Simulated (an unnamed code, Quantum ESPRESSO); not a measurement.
# Mode couplings of ScCo (Pm-3m) in a second program, part 3 of 7

Each step names its level of theory.

So far, highest frequency, solved or plainly interpolated (cm⁻¹): step 4 (phonons and couplings with ph.x: Methfessel–Paxton smearing …) 305. The relaxed cell has a = 3.072 Å (conventional setting).

### Step 5. Ground state with pw.x

Level of this step: DFT PBEsol, scalar-relativistic, plane waves, GBRV ultrasoft pseudopotentials (Quantum ESPRESSO).

ph.x needs a tightly converged ground state on the same k mesh; the cell is that of the step before.

pw.in reads:

```
 &control
    calculation='scf',
    prefix='x',
    outdir='./tmp',
    pseudo_dir='./pseudo',
    tprnfor=.true.,
    tstress=.true.,
 /
 &system
    ibrav=1,
    celldm(1)=5.80554409,
    nat=2,
    ntyp=2,
    ecutwfc=35.0,
    ecutrho=280.0,
    occupations='smearing',
    smearing='mp',
    degauss=0.01469973,
    nbnd=24,
 /
 &electrons
    conv_thr=1.0d-11,
    mixing_beta=0.5,
 /
ATOMIC_SPECIES
 Sc     44.9559  Sc.upf
 Co     58.9332  Co.upf
ATOMIC_POSITIONS crystal
 Sc     0.500000000   0.500000000   0.500000000
 Co     0.000000000   0.000000000   0.000000000
K_POINTS automatic
 6 6 6 0 0 0
```

On the command line:

```console
$ OMP_NUM_THREADS=1 mpirun -n 4 pw.x -nk 4 -in pw.in > pw.x.log
```

Output:

```text
[banner, memory and clock lines left out]
Program PWSCF v.7.5

     G-vector sticks info

     bravais-lattice index     =            1
     lattice parameter (alat)  =       5.8055  a.u.
     unit-cell volume          =     195.6720 (a.u.)^3
     number of atoms/cell      =            2
     number of atomic types    =            2
     number of electrons       =        28.00
     number of Kohn-Sham states=           24
     kinetic-energy cutoff     =      35.0000  Ry
     charge density cutoff     =     280.0000  Ry
     scf convergence threshold =      1.0E-11
     mixing beta               =       0.5000
     number of iterations used =            8  plain     mixing
     Exchange-correlation= SLA  PW   PSX  PSC
                           (   1   4  10   8   0   0   0)

     celldm(1)=   5.805544  celldm(2)=   0.000000  celldm(3)=   0.000000
     celldm(4)=   0.000000  celldm(5)=   0.000000  celldm(6)=   0.000000

     crystal axes: (cart. coord. in units of alat)
               a(1) = (   1.000000   0.000000   0.000000 )
               a(2) = (   0.000000   1.000000   0.000000 )
               a(3) = (   0.000000   0.000000   1.000000 )

     reciprocal axes: (cart. coord. in units 2 pi/alat)
               b(1) = (  1.000000  0.000000  0.000000 )
               b(2) = (  0.000000  1.000000  0.000000 )
               b(3) = (  0.000000  0.000000  1.000000 )

     PseudoPot. # 1 for Sc read from file:
     ./pseudo/Sc.upf
     Pseudo is Ultrasoft + core correction, Zval = 11.0
     Using radial grid of  849 points,  6 beta functions with:
                l(1) =   0
                l(2) =   0
                l(3) =   1
                l(4) =   1
                l(5) =   2
                l(6) =   2
     Q(r) pseudized with  6 coefficients,  rinner =    1.200   1.200   1.200
                                                       1.200   1.200

     PseudoPot. # 2 for Co read from file:
     ./pseudo/Co.upf
     Pseudo is Ultrasoft + core correction, Zval = 17.0
     Using radial grid of  863 points,  6 beta functions with:
                l(1) =   0
                l(2) =   0
                l(3) =   1
                l(4) =   1
                l(5) =   2
                l(6) =   2
     Q(r) pseudized with  8 coefficients,  rinner =    1.200   1.200   1.200
                                                       1.200   1.200

     atomic species   valence    mass     pseudopotential
     Sc               11.00    44.95590     Sc( 1.00)
     Co               17.00    58.93320     Co( 1.00)

     48 Sym. Ops., with inversion, found

   Cartesian axes

     site n.     atom                  positions (alat units)
         1        Sc     tau(   1) = (   0.5000000   0.5000000   0.5000000  )
         2        Co     tau(   2) = (   0.0000000   0.0000000   0.0000000  )

     number of k points=    20  Methfessel-Paxton smearing, width (Ry)=  0.0147
                       cart. coord. in units 2pi/alat
        k(    1) = (   0.0000000   0.0000000   0.0000000), wk =   0.0092593
        k(    2) = (   0.0000000   0.0000000   0.1666667), wk =   0.0555556
        k(    3) = (   0.0000000   0.0000000   0.3333333), wk =   0.0555556
        k(    4) = (   0.0000000   0.0000000  -0.5000000), wk =   0.0277778
        k(    5) = (   0.0000000   0.1666667   0.1666667), wk =   0.1111111
        k(    6) = (   0.0000000   0.1666667   0.3333333), wk =   0.2222222
        k(    7) = (   0.0000000   0.1666667  -0.5000000), wk =   0.1111111
        k(    8) = (   0.0000000   0.3333333   0.3333333), wk =   0.1111111
        k(    9) = (   0.0000000   0.3333333  -0.5000000), wk =   0.1111111
        k(   10) = (   0.0000000  -0.5000000  -0.5000000), wk =   0.0277778
        k(   11) = (   0.1666667   0.1666667   0.1666667), wk =   0.0740741
        k(   12) = (   0.1666667   0.1666667   0.3333333), wk =   0.2222222
        k(   13) = (   0.1666667   0.1666667  -0.5000000), wk =   0.1111111
        k(   14) = (   0.1666667   0.3333333   0.3333333), wk =   0.2222222
        k(   15) = (   0.1666667   0.3333333  -0.5000000), wk =   0.2222222
        k(   16) = (   0.1666667  -0.5000000  -0.5000000), wk =   0.0555556
        k(   17) = (   0.3333333   0.3333333   0.3333333), wk =   0.0740741
        k(   18) = (   0.3333333   0.3333333  -0.5000000), wk =   0.1111111
        k(   19) = (   0.3333333  -0.5000000  -0.5000000), wk =   0.0555556
        k(   20) = (  -0.5000000  -0.5000000  -0.5000000), wk =   0.0092593

     Dense  grid:    15515 G-vectors     FFT dimensions: (  32,  32,  32)

     Smooth grid:     5449 G-vectors     FFT dimensions: (  24,  24,  24)

     Check: negative core charge=   -0.000030

     Initial potential from superposition of free atoms

     starting charge      26.9977, renormalised to      28.0000
     Starting wfcs are   26 randomized atomic wfcs

     Self-consistent Calculation

     iteration #  1     ecut=    35.00 Ry     beta= 0.50
     Davidson diagonalization with overlap
     ethr =  1.00E-02,  avg # of iterations =  3.5

     total energy              =    -382.83806305 Ry
     estimated scf accuracy    <      15.80026428 Ry

     iteration #  2     ecut=    35.00 Ry     beta= 0.50
     Davidson diagonalization with overlap
     ethr =  1.00E-02,  avg # of iterations =  3.6

     total energy              =    -392.95483575 Ry
     estimated scf accuracy    <      32.88151603 Ry

     iteration #  3     ecut=    35.00 Ry     beta= 0.50
     Davidson diagonalization with overlap
     ethr =  1.00E-02,  avg # of iterations =  2.0

     total energy              =    -392.82460662 Ry
     estimated scf accuracy    <       9.17413536 Ry

     iteration #  4     ecut=    35.00 Ry     beta= 0.50
     Davidson diagonalization with overlap
     ethr =  1.00E-02,  avg # of iterations =  1.1

     total energy              =    -393.73954194 Ry
     estimated scf accuracy    <       3.54447653 Ry

     iteration #  5     ecut=    35.00 Ry     beta= 0.50
     Davidson diagonalization with overlap
     ethr =  1.00E-02,  avg # of iterations =  1.1

     total energy              =    -391.71150516 Ry
     estimated scf accuracy    <       5.44369267 Ry

     iteration #  6     ecut=    35.00 Ry     beta= 0.50
     Davidson diagonalization with overlap
     ethr =  1.00E-02,  avg # of iterations =  2.0

     total energy              =    -392.71369854 Ry
     estimated scf accuracy    <       4.36395113 Ry

     iteration #  7     ecut=    35.00 Ry     beta= 0.50
     Davidson diagonalization with overlap
[...]
Davidson diagonalization with overlap
     ethr =  4.78E-03,  avg # of iterations =  1.0

     total energy              =    -392.63389690 Ry
     estimated scf accuracy    <       1.15315576 Ry

     iteration # 13     ecut=    35.00 Ry     beta= 0.50
     Davidson diagonalization with overlap
     ethr =  4.12E-03,  avg # of iterations =  1.0

     total energy              =    -392.63899113 Ry
     estimated scf accuracy    <       0.64585581 Ry

     iteration # 14     ecut=    35.00 Ry     beta= 0.50
     Davidson diagonalization with overlap
     ethr =  2.31E-03,  avg # of iterations =  1.0

     total energy              =    -392.75408565 Ry
     estimated scf accuracy    <       0.64739687 Ry

     iteration # 15     ecut=    35.00 Ry     beta= 0.50
     Davidson diagonalization with overlap
     ethr =  2.31E-03,  avg # of iterations =  1.0

     total energy              =    -392.48645620 Ry
     estimated scf accuracy    <       1.57105526 Ry

     iteration # 16     ecut=    35.00 Ry     beta= 0.50
     Davidson diagonalization with overlap
     ethr =  2.31E-03,  avg # of iterations =  1.1

     total energy              =    -392.57831351 Ry
     estimated scf accuracy    <       0.06650959 Ry

[...]
total energy              =    -392.55882252 Ry
[...]
iteration # 23     ecut=    35.00 Ry     beta= 0.50
     Davidson diagonalization with overlap
     ethr =  4.30E-06,  avg # of iterations =  1.6

     total energy              =    -392.55874549 Ry
     estimated scf accuracy    <       0.00165494 Ry

     iteration # 24     ecut=    35.00 Ry     beta= 0.50
     Davidson diagonalization with overlap
     ethr =  4.30E-06,  avg # of iterations =  1.0

     total energy              =    -392.55868509 Ry
     estimated scf accuracy    <       0.00058916 Ry

     iteration # 25     ecut=    35.00 Ry     beta= 0.50
     Davidson diagonalization with overlap
     ethr =  2.10E-06,  avg # of iterations =  1.0

     total energy              =    -392.55872113 Ry
     estimated scf accuracy    <       0.00000088 Ry

     iteration # 26     ecut=    35.00 Ry     beta= 0.50
     Davidson diagonalization with overlap
     ethr =  3.16E-09,  avg # of iterations =  2.1

     total energy              =    -392.55871735 Ry
     estimated scf accuracy    <       0.00004307 Ry

     iteration # 27     ecut=    35.00 Ry     beta= 0.50
     Davidson diagonalization with overlap
     ethr =  3.16E-09,  avg # of iterations =  2.1

     total energy              =    -392.55872020 Ry
     estimated scf accuracy    <       0.00000001 Ry

     iteration # 28     ecut=    35.00 Ry     beta= 0.50
     Davidson diagonalization with overlap
     ethr =  4.62E-11,  avg # of iterations =  1.9

     total energy              =    -392.55872020 Ry
     estimated scf accuracy    <          1.5E-10 Ry

     iteration # 29     ecut=    35.00 Ry     beta= 0.50
     Davidson diagonalization with overlap
     ethr =  5.45E-13,  avg # of iterations =  2.5

     total energy              =    -392.55872020 Ry
     estimated scf accuracy    <          7.4E-11 Ry

     iteration # 30     ecut=    35.00 Ry     beta= 0.50
     Davidson diagonalization with overlap
     ethr =  2.64E-13,  avg # of iterations =  1.0

     End of self-consistent calculation

          k = 0.0000 0.0000 0.0000 (   691 PWs)   bands (ev):

   -79.4620 -42.8953 -42.8953 -42.8953 -33.6486 -12.2164 -12.2164 -12.2164
     8.0132  11.8091  11.8091  13.8587  13.8587  13.8587  16.7170  16.7170
    19.4453  19.4453  19.4453  23.7259  23.7259  23.7259  30.6322  30.6322

          k = 0.0000 0.0000 0.1667 (   695 PWs)   bands (ev):

   -79.4618 -42.9001 -42.8954 -42.8954 -33.6361 -12.3292 -12.2083 -12.2083
     8.5447  12.0191  12.0244  13.8175  13.8175  13.9241  16.4766  16.7333
    18.6044  18.6044  19.3571  22.1087  25.0632  25.0632  29.9557  31.2577

          k = 0.0000 0.0000 0.3333 (   687 PWs)   bands (ev):

   -79.4613 -42.9093 -42.8946 -42.8946 -33.6111 -12.5490 -12.1919 -12.1919
     9.9648  12.3365  12.5429  13.7464  13.7464  14.0632  15.8870  16.0578
    17.4764  17.4764  19.1745  20.6589  27.7259  27.7259  28.8551  31.1314

          k = 0.0000 0.0000-0.5000 (   682 PWs)   bands (ev):

   -79.4611 -42.9133 -42.8942 -42.8942 -33.5985 -12.6561 -12.1837 -12.1837
    11.4472  11.9360  12.8980  13.7191  13.7191  14.1365  15.1519  15.4930
    17.0294  17.0294  19.0792  20.6546  28.3992  30.6430  30.6430  30.8821

          k = 0.0000 0.1667 0.1667 (   696 PWs)   bands (ev):

   -79.4616 -42.9000 -42.8999 -42.8952 -33.6243 -12.3271 -12.3092 -12.1996
     9.0379  12.1625  12.2709  13.6674  13.7317  13.9908  16.5016  16.7126
    17.7823  18.2476  19.2716  22.5704  23.8527  26.0124  30.0039  32.3980

          k = 0.0000 0.1667 0.3333 (   688 PWs)   bands (ev):

   -79.4611 -42.9086 -42.8990 -42.8941 -33.6004 -12.5327 -12.2955 -12.1820
[...]
k = 0.0000 0.1667-0.5000 (   678 PWs)   bands (ev):

[...]
k = 0.0000 0.3333 0.3333 (   678 PWs)   bands (ev):

[...]
k = 0.0000 0.3333-0.5000 (   690 PWs)   bands (ev):

[...]
k = 0.0000-0.5000-0.5000 (   680 PWs)   bands (ev):

[...]
k = 0.1667 0.1667 0.1667 (   687 PWs)   bands (ev):

[...]
k = 0.1667 0.1667 0.3333 (   693 PWs)   bands (ev):

[...]
k = 0.1667 0.1667-0.5000 (   682 PWs)   bands (ev):

[...]
k = 0.1667 0.3333 0.3333 (   679 PWs)   bands (ev):

[...]
k = 0.1667 0.3333-0.5000 (   682 PWs)   bands (ev):

[...]
k = 0.1667-0.5000-0.5000 (   692 PWs)   bands (ev):

[...]
k = 0.3333 0.3333 0.3333 (   675 PWs)   bands (ev):

[...]
k = 0.3333 0.3333-0.5000 (   674 PWs)   bands (ev):

[...]
12.5652  12.7002  13.0521  13.1637  13.2667  14.2116  14.7779  15.5068
    18.5981  19.3074  21.2379  21.5872  23.0968  25.7200  25.9607  27.0475

          k = 0.3333-0.5000-0.5000 (   676 PWs)   bands (ev):

   -79.4594 -42.9100 -42.9100 -42.9052 -33.5250 -12.5455 -12.5455 -12.4383
    12.6830  12.7686  12.9836  12.9836  14.1567  14.1567  14.5349  14.9616
    19.0060  20.1346  22.0617  22.0617  22.1090  24.1799  26.1848  27.3570

          k =-0.5000-0.5000-0.5000 (   672 PWs)   bands (ev):

   -79.4592 -42.9096 -42.9096 -42.9096 -33.5140 -12.5344 -12.5344 -12.5344
    13.0177  13.0177  13.0177  13.6783  13.6783  13.6783  14.5416  14.5416
    20.1586  20.1586  21.0763  23.5737  23.5737  23.5737  25.8168  25.8168

     the Fermi energy is    14.8097 ev

!    total energy              =    -392.55872020 Ry
     estimated scf accuracy    <          8.4E-13 Ry
     smearing contrib. (-TS)   =      -0.00002233 Ry
     internal energy E=F+TS    =    -392.55869787 Ry

     The total energy is F=E-TS. E is the sum of the following terms:
     one-electron contribution =    -216.32749605 Ry
     hartree contribution      =     121.44680958 Ry
     xc contribution           =     -45.64030457 Ry
     ewald contribution        =    -252.03770684 Ry

     convergence has been achieved in  30 iterations

     Forces acting on atoms (cartesian axes, Ry/au):

     atom    1 type  1   force =     0.00000000    0.00000000    0.00000000
     atom    2 type  2   force =     0.00000000    0.00000000    0.00000000

     Total force =     0.000000     Total SCF correction =     0.000000

     Computing stress (Cartesian axis) and pressure

          total   stress  (Ry/bohr**3)                   (kbar)     P=      -35.23
  -0.00023947   0.00000000   0.00000000          -35.23        0.00        0.00
   0.00000000  -0.00023947   0.00000000            0.00      -35.23        0.00
   0.00000000   0.00000000  -0.00023947            0.00        0.00      -35.23

     XML data file, charge density, pseudopotentials, collected wavefunctions
```

Numbers from this step:

```yaml
pressure: -3.523 GPa
```

With these potentials, mesh and smearing the cell is at -3.5 GPa; at this low cutoff most of that is Pulay stress.

[end of part 3 of 7]

[Logs are printed without paths, hosts, clocks, repeated set-up lines and the standing remarks that a program may print on its own settings, such as how far it seeks lower states.]

[Hosts, paths, dates, database ids (printed as entryN), source tags and the programs' standing remarks are cut or masked in the printed files.]
